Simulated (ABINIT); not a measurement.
Some values are withheld and marked by numbers in brackets.

## AlBiS3 (Pm-3m): zone-centre phonons

Symmetry: Pm-3m, No. 221, cubic system. The conventional cell has a = 4.665 Å, b = 4.665 Å, c = 4.665 Å, α = 90.00°, β = 90.00°, γ = 90.00°. Nearest to Bi lie 12 S at 3.30 Å. Nearest to Al lie 6 S at 2.33 Å. Nearest to S lie 2 Al at 2.33 Å and 4 Bi at 3.30 Å. Farther neighbours and most contacts between anions are not listed.

```xyz
5
Lattice="4.6647 0.0000 0.0000 0.0000 4.6647 0.0000 0.0000 0.0000 4.6647" Properties=species:S:1:pos:R:3 pbc="T T T"
Bi    0.0000    0.0000    0.0000
Al    2.3323    2.3323    2.3323
S     2.3323    2.3323    0.0000
S     2.3323    0.0000    2.3323
S     0.0000    2.3323    2.3323
```

```
method                                                                 : DFT PBE, scalar-relativistic, plane waves, PseudoDojo norm-conserving pseudopotentials
program                                                                : ABINIT 10.8.3
settings of one run                                                    : cutoff 36 Ha, 6×6×6 k-mesh, ecutsm 3 Ha, nonlocal form spherical harmonics, Gaussian occupations, smearing width 0.01 Ha, q point (0, 0, 0), tolvrs 1.00e-10
notes                                                                  : The structure was built from a prototype and need not be the compound’s stable phase. Spin-orbit coupling is left out, which can matter for the heavy elements here. In a metal the frequencies hang on the k mesh and the smearing, most of all near Kohn anomalies.
space group after relaxation                                           : Pm-3m
volume per atom                                                        : 20.3 Å³
highest optical zone-centre mode (no LO-TO term)                       : [1]
lowest optical zone-centre mode                                        : -154.9 cm⁻¹
imaginary optical modes at the zone centre (no q mesh in this session) : yes
```

Fill in the bracketed values.

[1] highest optical zone-centre mode (no LO-TO term) (AlBiS3): 424.2 cm⁻¹. At the PBE level the optical modes of AlBiS3 (Pm-3m) at the zone centre run from 155i to 424 cm⁻¹, so the structure is a saddle point, with 6 modes beyond 10i cm⁻¹ there.

Wall times in the study that this comes from, which may hold more runs than are used here (ABINIT, PBE, AlBiS3, 5 atoms), on shared hosts:

| run | k-mesh | cutoff | hardware | runs | wall time |
| --- | --- | --- | --- | --- | --- |
| single point | 4×4×4 | 36 Ha | 4 MPI ranks of Arm Neoverse N1 | 1 | 31 s |
| relax cell and atoms | 4×4×4 | 28.8 Ha | 4 MPI ranks of Arm Neoverse N1 | 1 | 1.8 min |
| relax cell and atoms | 6×6×6 | 36 Ha | 4 MPI ranks of Arm Neoverse N1 | 1 | 4 min |
| single point | 6×6×6 | 36 Ha | 4 MPI ranks of Arm Neoverse N1 | 1 | 70 s |
| zone-centre linear response | 6×6×6 | 36 Ha | 4 MPI ranks of Arm Neoverse N1 | 1 | 9.2 min |
| zone-centre analysis | 6×6×6 | 36 Ha | 1 thread of Arm Neoverse N1 | 2 | 0.54 to 0.55 s each |

Each time is that of one step. Some steps read the files of earlier runs, which need not all be listed here.

[Host names and launcher messages were left out of these logs when they were recorded.]

[Logs are printed without paths, hosts, clocks, repeated set-up lines and the standing remarks that a program may print on its own settings, such as how far it seeks lower states.]

[Hosts, paths, dates, database ids (printed as entryN), source tags and the programs' standing remarks are cut or masked in the printed files.]
